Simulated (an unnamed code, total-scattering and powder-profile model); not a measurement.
## Reading a pair distribution function

The sample is crystalline ZnGaGePb2. G(r) = 4πr[ρ(r) − ρ₀] is calculated in real space: each pair gives a Gaussian of variance (Ui + Uj)(1 − δ₂/r² + Qbroad²r²) and weight bi bj/⟨b⟩², damped by exp(−(Qdamp r)²/2) and cut at Qmax. Settings: neutron weights, Uiso Pb 0.0028, Ge 0.0034, Ga 0.0038, Zn 0.0041 Å², Qmax 12 Å⁻¹, Qdamp 0.02 Å⁻¹, Qbroad 0.017 Å⁻¹, δ₂ 1 Å², r up to 8.0 Å.

r (Å), G (Å⁻²) and a bar from the least value:
```
     0.90      -0.50 ###########
     1.00      -0.55 ###########
     1.10      -0.49 ###########
     1.20      -0.45 ###########
     1.30      -0.53 ###########
     1.40      -0.72 ##########
     1.50      -0.84 ##########
     1.60      -0.78 ##########
     1.70      -0.64 ###########
     1.80      -0.67 ##########
     1.90      -0.95 #########
     2.00      -1.21 ########
     2.10      -1.11 #########
     2.20      -0.70 ##########
     2.30      -0.43 ###########
     2.40      -0.69 ##########
     2.50      -1.24 ########
     2.60      -1.21 ########
     2.80       1.86 #####################
     2.90       3.01 ##########################
     3.00       2.29 #######################
     3.10       0.01 #############
     3.20      -2.09 #####
     3.30      -2.33 ####
     3.40      -0.50 ###########
     3.50       1.96 #####################
     3.60       3.34 ###########################
     3.70       3.02 ##########################
     3.80       1.67 ####################
     3.90       0.25 ##############
     4.00      -0.84 ##########
     4.10      -1.74 ######
     4.20      -2.30 ####
     4.30      -2.00 #####
     4.40      -0.62 ###########
     4.50       1.05 ##################
     4.60       1.63 ####################
     4.70       0.55 ################
     4.80      -1.14 ########
     4.90      -1.72 ######
     5.00      -0.58 ###########
     5.10       0.94 #################
     5.20       0.93 #################
     5.30      -1.00 #########
     5.40      -3.10 
     5.50      -3.18 
     5.60      -0.97 #########
     5.70       1.49 ###################
     5.80       1.98 #####################
     5.90       0.39 ###############
     6.00      -1.16 ########
     6.10      -0.57 ###########
     6.30       4.03 ##############################
     6.40       3.70 #############################
     6.50       1.20 ##################
     6.60      -1.27 ########
     6.70      -1.85 ######
     6.80      -0.63 ###########
     6.90       0.83 #################
     7.00       1.31 ###################
     7.10       0.93 #################
     7.20       0.48 ###############
     7.30       0.21 ##############
     7.40      -0.39 ############
     7.50      -1.63 ######
     7.60      -2.85 #
     7.70      -2.92 #
     7.80      -1.48 #######
     7.90       0.54 ###############
     8.00       1.75 ####################
```

Q: Which pairs make the first peaks, at what distances and how many?

| maximum (Å) | G (Å⁻²) | heaviest pairs near it |
| --- | --- | --- |
| 2.30 | -0.4 | Ge–Ga 2.426 Å, 1 per Ge on average |
| 2.91 | 3.0 | Pb–Ge 2.911 Å, 2 per Pb on average; Pb–Ga 2.892 Å, 2 per Pb on average |
| 3.63 | 3.4 | Pb–Pb 3.585 Å, 4 per Pb on average; Pb–Zn 3.543 to 3.757 Å, 4 per Pb on average; Ga–Zn 3.745 Å, 4 per Ga on average |

Weights bi bj/⟨b⟩² an atom pair: Pb–Pb 1.38, Pb–Ge 1.21, Pb–Ga 1.07, Pb–Zn 0.84, Ge–Ge 1.05, Ge–Ga 0.93, Ge–Zn 0.73, Ga–Ga 0.83, Ga–Zn 0.65, Zn–Zn 0.51.

Some elements scatter nearly alike (Pb and Ge; Ge and Ga), so their split among the neighbours comes from the model, not from G(r).

Below the shortest distance G follows −4πρ₀r with ρ₀ = 0.0371 Å⁻³, a slope of -0.466 Å⁻³. The cut at Qmax adds ripples of period 2π/Qmax = 0.52 Å.

The structure:

Space group I4mm (no. 107), a = 5.0695 Å, c = 10.4992 Å.

```csv
site,atom,x,y,z
4b,Pb,0,1/2,0.3507
2a,Ge,1/2,1/2,0.4871
2a,Ga,0,0,0.2182
2a,Zn,1/2,1/2,0.1149
```

A made-up structure: cell and coordinates come from a r2SCAN relaxation of a made-up starting structure.

The run (unnamed code, cell relaxation, r2SCAN, ZnGaGePb2, 5 atoms, k-mesh 8×8×8, cutoff 500 eV) took 2.2 min on 4 threads of Arm Neoverse V2, shared host.

[Logs are printed without paths, hosts, clocks, repeated set-up lines and the standing remarks that a program may print on its own settings, such as how far it seeks lower states.]

[A formula made up here can match a known compound.]
